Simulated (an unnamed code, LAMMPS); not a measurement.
# Amorphous Si0.8Ge0.2 (132 atoms) in motion, part 3 of 3

Aim: follow amorphous Si0.8Ge0.2 (132 atoms) for a short time with forces from DFT, then look at structure and electrons in the last frame.

unnamed code; Kohn-Sham DFT, revPBE, PAW (set soft_2), plane waves.

The cell: 106 Si and 26 Ge. The quench rate of 5 K/ps far exceeds what a furnace or splat quench reaches. The network of bonds at the start is that of the classical potential that made the cell. Sampling is at Γ alone, for a cell whose shortest periodic width is 14 Å.

So far. Step 4 (Dynamics at 300 K): Over the second half of 264 fs the temperature averages 320 K with swings of 15 K r.m.s. From first frame to last Ge has the largest mean square displacement, 0.11 Å² at the end; the farthest move is 0.74 Å. The count of bonds goes from 275 in the first frame to 272 in the last, by one set of cutoffs: 8 pairs passed out of them and 5 came within. The run spans 0.26 ps, too short for its means to be equilibrium values.

## (6) Single point at the last frame

The last frame is solved again with fuller output, to read the electronic structure of a thermally displaced geometry.

input.yaml reads:

```yaml
crystal:
  lattice:
    - [14.0275, 0.0, 0.0]
    - [0.0, 14.0275, 0.0]
    - [0.0, 0.0, 14.0275]
  atoms:
    - { symbol: Si, position: [0.73181, 0.09506, 0.3076] }
    - { symbol: Si, position: [0.55398, 0.6086, 0.66405] }
    - { symbol: Si, position: [0.90765, 0.93075, 0.5351] }
    - { symbol: Si, position: [0.56384, 0.3498, 0.80227] }
    - { symbol: Si, position: [0.47033, 0.43992, 0.2659] }
    - { symbol: Si, position: [0.61421, 0.32385, 0.08265] }
    - { symbol: Si, position: [0.49469, 0.8075, 0.10237] }
    - { symbol: Si, position: [0.24157, 0.8052, 0.45656] }
    - { symbol: Si, position: [0.80931, 0.14531, 0.98323] }
    - { symbol: Si, position: [0.38894, 0.91348, 0.02826] }
    - { symbol: Si, position: [0.78301, 0.82874, 0.55534] }
    - { symbol: Si, position: [0.6529, 0.9132, 0.47272] }
    - { symbol: Si, position: [0.94016, 0.4535, 0.28184] }
    - { symbol: Si, position: [0.1534, 0.59876, 0.12676] }
    - { symbol: Si, position: [0.48303, 0.50474, 0.42722] }
    - { symbol: Si, position: [0.56341, 0.65078, 0.39004] }
    - { symbol: Si, position: [0.82321, 0.18902, 0.81686] }
    - { symbol: Si, position: [0.91912, 0.69272, 0.83647] }
    - { symbol: Si, position: [0.4715, 0.06156, 0.0238] }
    - { symbol: Si, position: [0.34368, 0.26695, 0.62762] }
    - { symbol: Si, position: [0.1954, 0.85776, 0.30163] }
    - { symbol: Si, position: [0.8479, 0.07476, 0.58423] }
    - { symbol: Si, position: [0.56796, 0.11772, 0.25526] }
    - { symbol: Si, position: [0.70312, 0.651, 0.70874] }
    - { symbol: Si, position: [0.30695, 0.63749, 0.7812] }
    - { symbol: Si, position: [0.47791, 0.64387, 0.81118] }
    - { symbol: Si, position: [0.63943, 0.04349, 0.79257] }
    - { symbol: Si, position: [0.35523, 0.86646, 0.87498] }
    - { symbol: Si, position: [0.08745, 0.02702, 0.00655] }
    - { symbol: Si, position: [0.02362, 0.28938, 0.72508] }
    - { symbol: Si, position: [0.31687, 0.02819, 0.14991] }
    - { symbol: Si, position: [0.79817, 0.40432, 0.63138] }
    [... 94 atom lines left out ...]
    - { symbol: Ge, position: [0.30179, 0.35311, 0.48457] }
    - { symbol: Ge, position: [0.1599, 0.02992, 0.57645] }
    - { symbol: Ge, position: [0.04071, 0.07975, 0.33989] }
    - { symbol: Ge, position: [0.05519, 0.32232, 0.2729] }
    - { symbol: Ge, position: [0.05785, 0.54248, 0.36882] }
    - { symbol: Ge, position: [0.6623, 0.38806, 0.364] }
kpoints:
  mp_grid: { grid: [1, 1, 1] }
hamiltonian:
  xc: revpbe
scf:
  occupations: { method: fermi_dirac, width: 0.025 }
output:
  forces: true
  stress: true
  populations: true
  dos:
    method: { smearing: { sigma: 0.08 } }
    de: 0.1
    projected: { site_lists: { Ge: [Ge], Si: [Si] } }
  eigenvalues: true
  write_density: true
  write_potential: true
  volumetric_format: npy
```

Started as:

```sh
$ dft run input.yaml --threads 8 --pin off --max-ram 15872MiB --backend cpu --events-out ev --progress --plain --runs-dir out
```

Numbers of over 12 decimals in the logs are rounded to 6 here.

Log:

```text
[...]
Crystal: 132 atoms, lattice volume = 2760.202 Å³
Basis set: ecut = 420 eV, 54171 PW (Γ), exchange–correlation on 192×192×192 points (8 copies of the dense FFT grid, shifted against one another)
Bands: 526, of which v1, the nominal top of the filled ones, is band 394 counted from 1 (393 counted from 0)
Symmetry: 1 space group operations
[...]
k-points: 1
[...]
SCF iter   1: F=—  HF=-179372.217721 eV  |F-HF|=—  |Δ(HF+E_count)|=         —  Δρ=3.94e-3  dr2=1.82e0  ethr=1.77e-3  ⟨swp⟩=6.0  Hψ=2198  notcnv=0  defer=41
[...]
SCF iter  10: F=-179372.029248 eV  HF=-179372.029248 eV  |F-HF|=4.48e-8  |Δ(HF+E_count)|=   5.24e-7  Δρ=1.40e-6  dr2=6.44e-8  ethr=1.27e-11  ⟨swp⟩=18.0  Hψ=5087  notcnv=0
SCF 1 converged in 10 iterations: F = -179372.029248 eV  dr2 = 6.44e-8
[...]
SCF converged after 10 iterations
Free energy (F): -179372.029248 eV
[...]
Internal energy: -179371.998214 eV  (E = F + TS)
E sigma→0 (E₀):  -179372.013731 eV
Entropy (-TS):   -0.031034 eV (-0.235 meV/atom)
Fermi energy:    6.893242 eV
[...]
--- Forces (eV/Å), atoms counted from 1 ---
  atom   1  Si    -0.17082108     0.03178433     0.10762669
  atom   2  Si    -0.18346094     0.15641059     0.64314712
  atom   3  Si     0.57516590    -0.10988369    -0.20640448
  atom   4  Si     0.34215724    -0.73369757    -0.06849986
  atom   5  Si    -1.20328619     0.51895570     0.70885477
  atom   6  Si    -0.37496839     0.47815795     0.63041189
  atom   7  Si     0.22622688    -0.27097822    -0.36297283
  atom   8  Si    -0.36410802     1.04241278     0.10946953
  atom   9  Si    -0.33595950    -0.22279660    -0.75965276
  atom  10  Si     0.10823646    -0.03849027     0.50402430
  atom  11  Si    -0.48397140    -0.39035794    -0.34671836
  atom  12  Si     0.22292355    -0.90207225     0.30032940
  atom  13  Si    -0.31918889     0.20273591    -0.19480165
  atom  14  Si     0.11366733    -0.52404800     0.10685473
[...]
atom 131  Ge    -0.65108316     0.01230955     0.91643498
  atom 132  Ge     0.33470192     0.03683390    -0.85543843
  max |Σ_I F_I| component: 2.06e-5 eV/Å
--- Stress (GPa, compression-positive) ---
        2.431548      -0.126677      -0.501883
       -0.126677       1.181804      -0.586599
       -0.501883      -0.586599       0.896916
  P = ⅓ Tr σ = 1.5034 GPa (15.034 kbar)
--- Band table (eV) ---
[...]
--- Löwdin populations: 132 sites ---
  site symbol       q [e]
     0     Si      3.9122
     1     Si      3.9456
     2     Si      3.9094
[...]
131     Ge     14.0007
  spilling = 0.007084 (of n_electrons = 788.000000)
```

It took 42 s on 8 threads of Arm Neoverse V2, shared host; peak memory 3.9 GiB.

Numbers from this run:

```yaml
free_energy: -179372.0292 eV
free_energy_per_atom: -1358.8790 eV/atom
scf_cycles: 10
pressure: 1.503 GPa
r_m_s_force_component: 0.5299 eV/Å
longest_force: 2.194 eV/Å
fermi_energy: 6.893 eV
levels_partly_filled_by_over_2_per_cent: 2
spilling_of_the_projection: 0.007084
```

Neighbours are counted within 2.88 Å (Si-Si), 2.88 Å (Si-Ge), 3.08 Å (Ge-Ge), the cutoffs taken from the dynamics.

Length of the force by element and coordination:

```
element  coordination  atoms  mean length of the force (eV/Å)  spread  least   most
     Ge           all     26                            0.873   0.319  0.297   1.54
     Ge             3      1                            0.297       0  0.297  0.297
     Ge             4     23                            0.917   0.303  0.448   1.54
     Ge             5      2                            0.656   0.174  0.482  0.830
     Si           all    106                            0.847   0.347  0.204   2.19
     Si             4     92                            0.863   0.350  0.204   2.19
     Si             5     13                            0.766   0.304  0.318   1.36
     Si             6      1                            0.412       0  0.412  0.412
```

Löwdin charges by element and coordination (they lack the spilled electrons, 0.042 e an atom on average):

```
element  coordination  atoms  mean charge (e)  spread    least     most
     Ge           all     26          -0.0132  0.0328   -0.096   0.0508
     Ge             3      1          -0.0061       0  -0.0061  -0.0061
     Ge             4     23          -0.0186  0.0299   -0.096   0.0473
     Ge             5      2           0.0449  0.0059    0.039   0.0508
     Si           all    106           0.0559  0.0272  -0.0497    0.136
     Si             4     92           0.0518  0.0235  -0.0497    0.120
     Si             5     13           0.0797  0.0332     0.03    0.136
     Si             6      1            0.119       0    0.119    0.119
```

States in the cell by windows of 1 eV, zero at the Fermi level; the larger projections on atomic orbitals stand beside the total:

```
from (eV)  to (eV)  total  Si p  Si s  Ge p  Ge s
      -14      -13    0.0   0.0   0.0   0.0   0.0
      -13      -12    5.9   0.7   3.5   0.3   1.4
      -12      -11   27.6   5.9  14.9   1.4   5.2
      -11      -10   27.8   7.0  14.1   1.6   5.0
      -10       -9   44.1  12.1  22.2   2.8   6.7
       -9       -8   37.3  11.8  18.2   2.6   4.4
       -8       -7   29.6  10.8  13.0   2.4   3.2
       -7       -6   37.4  16.0  14.7   3.5   2.9
       -6       -5   35.9  18.7  10.9   4.1   2.0
       -5       -4   45.8  30.9   6.0   7.3   1.2
       -4       -3   67.1  49.1   5.0  11.2   1.1
       -3       -2   78.9  58.4   4.2  14.3   1.1
       -2       -1   62.7  46.4   3.0  11.4   0.9
       -1        0   27.5  18.1   2.1   5.8   0.7
        0        1   36.6  19.2   6.9   5.3   2.4
        1        2   70.5  36.8  13.4   8.9   2.9
        2        3   84.4  44.4  12.4  11.0   2.3
```

The curve was stored every 0.10 eV, coarse against its broadening of 0.08 eV, so these counts are rough.

Between -25 and -14 eV lie 260 more states.

The levels nearest the highest filled one (over half full), pooled over k-points and spins:

```
level less the highest filled one (eV)  occupation
                                -0.564           2
                                -0.387           2
                                -0.222           2
                                -0.137        2.00
                               -0.0881        2.00
                                     0        1.83
                                 0.119        0.17
                                 0.210       0.005
                                 0.298           0
                                 0.350           0
                                 0.493           0
                                 0.526           0
```

Electrostatic potential energy in the ab plane at fractional z = 0.262, with atoms of Si and Ge within 0.2 Å of it. With pseudopotentials it is smooth inside the atoms' cores, unlike the true potential.

Ten even steps from '0' (-42 eV) to '9' (10 eV), each cell a mean:
```
9999998667899998533689999999973001589999
9999998888999999987778999999973001589999
9889986446899999973002788766888667899999
5447885225899999972001688644689999999998
3125888768999999987556899877899999999997
7668999999999999888899999999999999999998
9999999999999998778999999998888999999999
9999999999999998888999999998767999999999
9999999999999876789999999998888999999999
9999998878998633479999999999889999999999
9999985112688644579999999999999999999999
9999973000589988887789998899999999987668
7999987546899999741137876789999999972003
7999999888999999720016877789999999973003
8767899888899999864468998899999999988778
5212589888899877889999999999999999999998
4212489999998644689999999999999988899998
7656899999999766789999999999999743479999
8999999999999999999999999999998400048998
7899999999999999999987667899998631268876
7899999999999999999972002788767888899876
8889999889999999888872002787424789999988
8889987446899997411477667898766899999999
9999985114799986100168999999988667899999
```
Columns run along a (14.0 Å; values clipped at the 3rd and 97th percentile), rows up along b (14.0 Å). Atoms in or near the plane, at fractional coordinates: Si at (0.47, 0.44), Si at (0.57, 0.12), Si at (0.80, 0.95), Si at (0.44, 0.02), Si at (0.50, 0.86), Si at (0.83, 0.22), Si at (0.20, 0.52), Ge at (0.06, 0.32).

Valence density in the ab plane at fractional z = 0.262, with atoms of Si and Ge within 0.2 Å of it. It is the smooth field of the valence electrons, not physical close to the nuclei.

Ten steps, logarithmic in the rise over the least value, from '0' (0 e/Å³) to '9' (19 e/Å³), each cell a mean:
```
0000011222110011222221000000122111211000
0000011222100000122221110111122111211100
1111112222110000112112221112222211110011
2222222222210000112111222222211100000011
2222211111110000122221111111110000000012
2211100000000001112111000011110000000011
1100000000000011111100000011111000000000
0000000000000112211100000011222100000000
0000000000001123221000000011222100000000
0000011111112356421000000001111100000000
0000112212222245421100000001110000000000
1100112111211122222111111111000000112221
1100011222110011221122222211000000122112
2110011222110001221122222221100000122112
2222111111111111222211111111100000111122
3797321111111222221110000000000001111112
3898311000111244311000000000000111110011
2333110000001233211001100000001122221111
1111000000000111110011111000011211122111
2110000000000000000112221110112222222222
2211000000000000001122112221222222111122
2221111111100001111222112222212211000112
1111112222111112212232211111222211000001
0001112122211112111221110001122221100000
```
Columns run along a (14.0 Å), rows up along b (14.0 Å). Atoms in or near the plane, at fractional coordinates: Si at (0.47, 0.44), Si at (0.57, 0.12), Si at (0.80, 0.95), Si at (0.44, 0.02), Si at (0.50, 0.86), Si at (0.83, 0.22), Si at (0.20, 0.52), Ge at (0.06, 0.32).

Mean Löwdin charges: Ge -0.01, Si +0.06 e (they miss 0.71 % of the electrons, so they add up to more than the cell's charge). Charges this small depend on the projection, at times even in sign. Within 0.4 eV of the Fermi level the largest share is Si p (61 % of the projected weight).

Local excerpt of 8 atoms (numbers count through the whole input) about Si58, which has 5 bonded neighbours where the commonest count for Si is 4; x, y, z are measured from there.

```
 atom      x      y      z  distance (Å)  bonds  Löwdin charge (e)     Fx     Fy  Fz (eV/Å)
 Si58   0.00   0.00   0.00          0.00      5               0.08  -0.25   0.02      -0.19
Si105  -2.08   0.83   0.70          2.35      4               0.09  -0.15   0.64       0.02
Ge129   0.86  -1.10   1.92          2.38      4              -0.02  -0.20  -0.57      -0.42
Ge125   1.74   1.22  -1.24          2.46      5               0.04   0.31   0.13      -0.34
 Si78  -0.58  -1.27  -2.04          2.47      4               0.03  -0.52  -0.45       1.01
Ge130   1.06   2.30   0.98          2.72      5               0.05   0.45   0.02       0.70
Ge107  -2.88   1.49  -1.51          3.58      4              -0.03  -0.44   0.17       0.23
 Si29   1.52  -1.84  -2.76          3.65      4               0.07   0.88  -0.21      -0.18
```

The column of bonds counts only the pairs Si-Si within 2.88 Å, Si-Ge within 2.88 Å, Ge-Ge within 3.08 Å; other neighbours, such as metal atoms beside each other in a compound, aren't counted, and periodic images can show an atom twice.

## (7) Summary of results

| Quantity | Value |
| --- | --- |
| mean temperature, second half | 320.1 K |
| temperature swing, second half | 15.36 K |
| mean pressure, second half | 1.844 GPa |
| free energy per atom | -1358.8790 eV/atom |
| pressure | 1.503 GPa |
| r.m.s. force component | 0.5299 eV/Å |
| wall time of the 3 DFT runs | 32 min |

**Reading.** Over the second half of 264 fs the temperature averages 320 K with swings of 15 K r.m.s. The count of bonds goes from 275 in the first frame to 272 in the last, by one set of cutoffs: 8 pairs passed out of them and 5 came within. The run spans 0.26 ps, too short for its means to be equilibrium values. With the cutoffs above, 88 % of Ge atoms have 4 and 87 % of Si atoms have 4 bonded neighbours. Counting bands leaves a spacing of only 0.12 eV (at Γ alone), which the smearing bridges: 2 levels are partly filled by over 2 %, so a gap, if any, is small at this level.

What to keep in mind: The starting topology of bonds comes from the classical model; in DFT 8 of its 275 bonded pairs passed out of the cutoffs and 5 came within them. The pressure of 1.5 GPa is that of one thermal frame at a volume set beforehand, without the kinetic term.

[Logs are printed without paths, hosts, clocks, repeated set-up lines and the standing remarks that a program may print on its own settings, such as how far it seeks lower states.]

[Hosts, paths, dates, database ids (printed as entryN), source tags and the programs' standing remarks are cut or masked in the printed files.]
